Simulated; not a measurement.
# What other settings do to the phonons of (BaO)2(NaCl)1 [001] superlattice, started as rocksalt type, part 2 of 2

Which inputs matter for the phonons of (BaO)2(NaCl)1 [001] superlattice, started as rocksalt type, and which break the run?

DFT PBEsol, scalar-relativistic, plane waves, PAW.

So far. Step 2 (Zone-centre response): Before it was imposed, the acoustic sum rule was missed by 2.1e-4 eV/Å² and the charge sum rule by 0.0065 e. Small misses are needed for a sound result but don't prove that mesh and cutoff are converged. The lowest optical mode is imaginary, 94.9i cm⁻¹, so the energy falls along it.

The structure was built from a prototype and need not be the compound's stable phase.

## 4. Test: a typed displacement of 0.002 Å

The change under test: a typed displacement of 0.002 Å. A short step drowns in force noise and a long one picks up anharmonic terms. Against the base run the input also has finite displacements, to which this key belongs, in place of linear response, in the unit cell, no field response and no Raman tensors.

input.yaml reads:

```yaml
crystal:
  lattice:
    - [2.7088263131, 2.7088263131, 0.0]
    - [-2.7088263131, 2.7088263131, 0.0]
    - [2.7088263131, 0.0, 9.1614302761]
  atoms:
    - { symbol: Ba, position: [-0.0093181797, 0.0093181797, 0.0186363593] }
    - { symbol: Ba, position: [0.342651513, 0.657348487, 0.314696974] }
    - { symbol: Cl, position: [0.1666666667, 0.8333333333, 0.6666666667] }
    - { symbol: Na, position: [0.6666666667, 0.3333333333, 0.6666666667] }
    - { symbol: O, position: [0.4832420251, 0.5167579749, 0.0335159497] }
    - { symbol: O, position: [0.8500913082, 0.1499086918, 0.2998173836] }
kpoints:
  mp_grid: { grid: [8, 8, 8] }
hamiltonian:
  xc: pbesol
scf:
  occupations: { method: fixed }
output:
  eigenvalues: true
phonons:
  method: fd
  supercell: [1, 1, 1]
  amplitude: 0.002
```

Run with:

```bash
$ dft run input.yaml --threads 8 --pin off --max-ram 14336MiB --backend cpu --events-out ev --progress --plain --runs-dir out
```

Numbers of over 12 decimals in the logs are rounded to 6 here.

Output:

```text
[...]
Crystal: 6 atoms, lattice volume = 134.448 Å³
Basis set: ecut = 420 eV, 2643 PW (Γ), exchange–correlation on 54×54×128 points (8 copies of the dense FFT grid, shifted against one another)
Bands: 30, of which v1, the nominal top of the filled ones, is band 24 counted from 1 (23 counted from 0)
Symmetry: 16 space group operations
k-points: 59 of 512
[...]
SCF iter   1: F=—  HF=-15392.122196 eV  |F-HF|=—  |Δ(HF+E_count)|=         —  Δρ=1.20e-2  dr2=2.02e-1  ethr=1.77e-3  ⟨swp⟩=4.8  Hψ=7439  notcnv=0  defer=218
[...]
SCF iter  10: F=-15392.079551 eV  HF=-15392.079551 eV  |F-HF|=0.00e0  |Δ(HF+E_count)|=  2.00e-11  Δρ=1.10e-7  dr2=1.75e-11  ethr=1.00e-12  ⟨swp⟩=13.5  Hψ=10976  notcnv=0
SCF 1 converged in 10 iterations: F = -15392.079551 eV  dr2 = 1.75e-11
[...]
Symmetry: 4 space group operations
k-points: 95 of 512 (time reversal used)
[...]
iter 1 solved again at ethr=1.43e-8 eV; its pass at ethr=3.10e-3 eV (dr2=6.85e-6 eV) is discarded
[...]
SCF iter   7: F=-15392.079546 eV  HF=-15392.079546 eV  |F-HF|=5.46e-12  |Δ(HF+E_count)|=  1.64e-11  Δρ=4.44e-8  dr2=2.98e-12  ethr=1.00e-12  ⟨swp⟩=6.8  Hψ=12876  notcnv=0
SCF 2 converged in 7 iterations: F = -15392.079546 eV  dr2 = 2.98e-12
Symmetry: 8 space group operations
k-points: 59 of 512 (time reversal used)
[...]
SCF iter   7: F=-15392.079545 eV  HF=-15392.079545 eV  |F-HF|=5.46e-12  |Δ(HF+E_count)|=  2.55e-11  Δρ=4.03e-8  dr2=1.65e-12  ethr=1.00e-12  ⟨swp⟩=7.0  Hψ=8010  notcnv=0
SCF 3 converged in 7 iterations: F = -15392.079545 eV  dr2 = 1.65e-12
[...]
SCF iter   5: F=-15392.079545 eV  HF=-15392.079545 eV  |F-HF|=1.82e-12  |Δ(HF+E_count)|=  1.38e-10  Δρ=4.07e-8  dr2=2.38e-12  ethr=1.00e-12  ⟨swp⟩=6.0  Hψ=9296  notcnv=0
SCF 4 converged in 5 iterations: F = -15392.079545 eV  dr2 = 2.38e-12
[...]
SCF iter   1: F=—  HF=-15392.079585 eV  |F-HF|=—  |Δ(HF+E_count)|=         —  Δρ=9.24e-5  dr2=8.16e-6  ethr=3.85e-9  ⟨swp⟩=3.0  Hψ=12157  notcnv=0  defer=124
eigensolver tolerance schedule calibrated: the retry pair's looser diagonalisation under-reported the residual by θ = 0.77 (0.13/decade); ethr = c·dr2/N_el runs at the constant in force after the calibration composes with the one it found (an armed cap, an earlier calibration), c = 5.8e-2
SCF iter   2: F=—  HF=-15392.079547 eV  |F-HF|=—  |Δ(HF+E_count)|=   3.81e-5  Δρ=4.82e-5  dr2=2.30e-6  ethr=3.85e-9  ⟨swp⟩=2.0  Hψ=4215  notcnv=0  defer=124
[...]
SCF iter   7: F=-15392.079546 eV  HF=-15392.079546 eV  |F-HF|=9.09e-12  |Δ(HF+E_count)|=  2.55e-11  Δρ=5.66e-8  dr2=3.57e-12  ethr=1.00e-12  ⟨swp⟩=6.9  Hψ=12946  notcnv=0
SCF 5 converged in 7 iterations: F = -15392.079546 eV  dr2 = 3.57e-12
[...]
SCF iter   9: F=-15392.079551 eV  HF=-15392.079551 eV  |F-HF|=1.82e-12  |Δ(HF+E_count)|=  3.64e-12  Δρ=1.48e-8  dr2=3.96e-13  ethr=1.00e-12  ⟨swp⟩=6.0  Hψ=7626  notcnv=0
SCF 6 converged in 9 iterations: F = -15392.079551 eV  dr2 = 3.96e-13
[...]
SCF iter   5: F=-15392.079551 eV  HF=-15392.079551 eV  |F-HF|=3.64e-12  |Δ(HF+E_count)|=  1.09e-10  Δρ=4.97e-8  dr2=2.19e-12  ethr=1.00e-12  ⟨swp⟩=6.1  Hψ=9182  notcnv=0
SCF 7 converged in 5 iterations: F = -15392.079551 eV  dr2 = 2.19e-12
Symmetry: 2 space group operations
k-points: 150 of 512 (time reversal used)
[...]
SCF iter   8: F=-15392.079547 eV  HF=-15392.079547 eV  |F-HF|=7.28e-12  |Δ(HF+E_count)|=  3.64e-12  Δρ=5.35e-8  dr2=3.64e-12  ethr=1.00e-12  ⟨swp⟩=5.6  Hψ=19579  notcnv=0
SCF 8 converged in 8 iterations: F = -15392.079547 eV  dr2 = 3.64e-12
[...]
SCF iter   9: F=-15392.079536 eV  HF=-15392.079536 eV  |F-HF|=3.64e-12  |Δ(HF+E_count)|=  5.46e-12  Δρ=3.35e-8  dr2=2.27e-12  ethr=1.00e-12  ⟨swp⟩=5.6  Hψ=8380  notcnv=0
SCF 9 converged in 9 iterations: F = -15392.079536 eV  dr2 = 2.27e-12
[...]
SCF iter   7: F=-15392.079533 eV  HF=-15392.079533 eV  |F-HF|=5.46e-12  |Δ(HF+E_count)|=  1.82e-12  Δρ=3.05e-8  dr2=7.53e-13  ethr=1.00e-12  ⟨swp⟩=4.9  Hψ=6444  notcnv=0
SCF 10 converged in 7 iterations: F = -15392.079533 eV  dr2 = 7.53e-13
[...]
SCF iter   9: F=-15392.079548 eV  HF=-15392.079548 eV  |F-HF|=3.64e-12  |Δ(HF+E_count)|=    0.00e0  Δρ=1.65e-8  dr2=3.24e-13  ethr=1.00e-12  ⟨swp⟩=4.0  Hψ=19695  notcnv=0
SCF 11 converged in 9 iterations: F = -15392.079548 eV  dr2 = 3.24e-13
[...]
SCF iter   8: F=-15392.079543 eV  HF=-15392.079543 eV  |F-HF|=3.64e-12  |Δ(HF+E_count)|=  9.09e-12  Δρ=5.61e-8  dr2=3.84e-12  ethr=1.00e-12  ⟨swp⟩=6.9  Hψ=7808  notcnv=0
SCF 12 converged in 8 iterations: F = -15392.079543 eV  dr2 = 3.84e-12
[...]
SCF iter   7: F=-15392.079542 eV  HF=-15392.079542 eV  |F-HF|=5.46e-12  |Δ(HF+E_count)|=  5.46e-12  Δρ=1.64e-8  dr2=4.93e-13  ethr=1.00e-12  ⟨swp⟩=5.0  Hψ=6583  notcnv=0
SCF 13 converged in 7 iterations: F = -15392.079542 eV  dr2 = 4.93e-13
SCF converged after 10 iterations
Free energy (F): -15392.079551 eV
[...]
Internal energy: -15392.079551 eV  (E = F + TS)
E sigma→0 (E₀):  -15392.079551 eV
Fermi energy:    6.664691 eV
[...]
--- Forces (eV/Å), atoms counted from 1 ---
  atom   1  Ba     0.00000000     0.00000000    -0.00083038
  atom   2  Ba     0.00000000     0.00000000     0.00083038
  atom   3  Cl     0.00000000     0.00000000     0.00000000
  atom   4  Na    -0.00000000     0.00000000     0.00000000
  atom   5  O     -0.00000000     0.00000000     0.00027171
  atom   6  O     -0.00000000     0.00000000    -0.00027171
  max |Σ_I F_I| component: 2.17e-19 eV/Å
--- Band table (eV; the first three rows and the last of 59) ---
  k-point 0: bands = [... 20 lower, 6.3461, 6.3461, 6.4344, 6.4344, 8.6032, 9.1781, 10.3800, 11.6505, ... 2 higher]
  k-point 1: bands = [... 20 lower, 6.3461, 6.3461, 6.4345, 6.4345, 8.6869, 9.1722, 10.4027, 11.4029, ... 2 higher]
  k-point 2: bands = [... 20 lower, 6.3460, 6.3460, 6.4349, 6.4349, 8.8931, 9.1587, 10.4598, 11.0862, ... 2 higher]
  k-point 58: bands = [... 20 lower, 6.6216, 6.6216, 6.6642, 6.6642, 9.6879, 9.6879, 10.7612, 11.4220, ... 2 higher]
--- Phonons: 12 displaced members + reference (amplitude 0.002 Å, Σ member SCF iterations 88) ---
  symmetry images taken by strict's conditions (phonons.symmetry_images: auto; settled by no image being taken that strict refuses)
  ASR residual: 2.206e-4 → 0.000e0 eV/Å²; symmetrization residual: 2.193e-4 eV/Å²
  largest component of a force at the reference: 8.3e-4 eV/Å
  ASR residual per site (eV/Å²): 1.64e-5 1.64e-5 2.21e-4 1.85e-4 1.73e-5 1.73e-5
[...]
density of states and harmonic sums: on the 17×17×7 q-mesh, interpolated from the force constants of a 1×1×1 supercell (no non-analytic term)
  largest difference from the sums on the solved wave vectors: F 5.62e-1 eV, S 8.20e-4 and C_V 2.58e-4 eV/K
  zero-point energy: 0.144650 eV/cell   skipped modes (ω ≤ 0): 543, of them read as no rigid motion or as one in doubt: 540 (1.000e0 modes/cell left out, lowest -105.81 cm⁻¹)   left out of the sums: 5.56e-2 of the cell's modes: C_V's classical limit lies that fraction below 3 k_B per atom; for a crystal, a wire or a layer, F and S can be off by more, and a phonons.interpolated_qmesh denser along its periods is the remedy for the sampling
```

Elapsed: 40 s, on 8 threads of Arm Neoverse V2, shared host; peak memory 0.87 GiB; 5.1 min of CPU time.

Numbers from this step:

* sum-rule residual before enforcement: 2.21e-4 eV/Å²
* lowest optical zone-centre mode: -94.94 cm⁻¹

Without the LO-TO term. Patterns of degenerate modes are one choice out of their space. The modes at Γ (shares of kinetic energy by element, %) (negative means imaginary):

```csv
mode,frequency (cm⁻¹),symmetry,Ba %,Cl %,Na %,O %
1,-94.9,A2u,2,1,88,9
2,0.0,acoustic,75,10,6,9
3,0.0,acoustic,75,10,6,9
4,0.0,acoustic,75,10,6,9
5,49.5,Eu,17,54,28,0
6,49.5,Eu,17,54,28,0
7,75.1,Eg,99,0,0,1
8,75.1,Eg,99,0,0,1
9,137.6,A1g,96,0,0,4
10,144.2,Eu,7,1,0,91
11,144.2,Eu,7,1,0,91
12,151.1,Eg,1,0,0,99
13,151.1,Eg,1,0,0,99
14,154.3,A2u,14,86,0,0
15,216.4,Eu,0,35,65,0
16,216.4,Eu,0,35,65,0
17,237.5,A1g,4,0,0,96
18,310.7,A2u,9,4,5,81
```

With finite displacements and a typed displacement of 0.002 Å in place of linear response, the modes at Γ move by less than 0.1 cm⁻¹.

## 5. Results

```yaml
highest_optical_mode_at_the_zone_centre_no_lo_to_term_base: 311 cm⁻¹
lowest_optical_zone_centre_mode_base: -94.9 cm⁻¹
highest_optical_mode_at_the_zone_centre_no_lo_to_term_a_typed_displacement_of_0p002_a: 311 cm⁻¹
lowest_optical_zone_centre_mode_a_typed_displacement_of_0p002_a: -94.9 cm⁻¹
```

What this shows: With a key typed from memory the run was refused at the start: a misspelt key. With finite displacements and a typed displacement of 0.002 Å in place of linear response, the modes at Γ move by less than 0.1 cm⁻¹. The base run itself has imaginary modes: it ran to its end, but the structure is not a minimum. Spin-orbit coupling is left out, which can matter for the heavy elements here. The starting cell was built on a prototype and not taken from a measurement, so the phase need not exist. These are harmonic frequencies at zero temperature: anharmonic shifts, linewidths and thermal expansion are left out.

[Logs are printed without paths, hosts, clocks, repeated set-up lines and the standing remarks that a program may print on its own settings, such as how far it seeks lower states.]

[Hosts, paths, dates, database ids (printed as entryN), source tags and the programs' standing remarks are cut or masked in the printed files.]
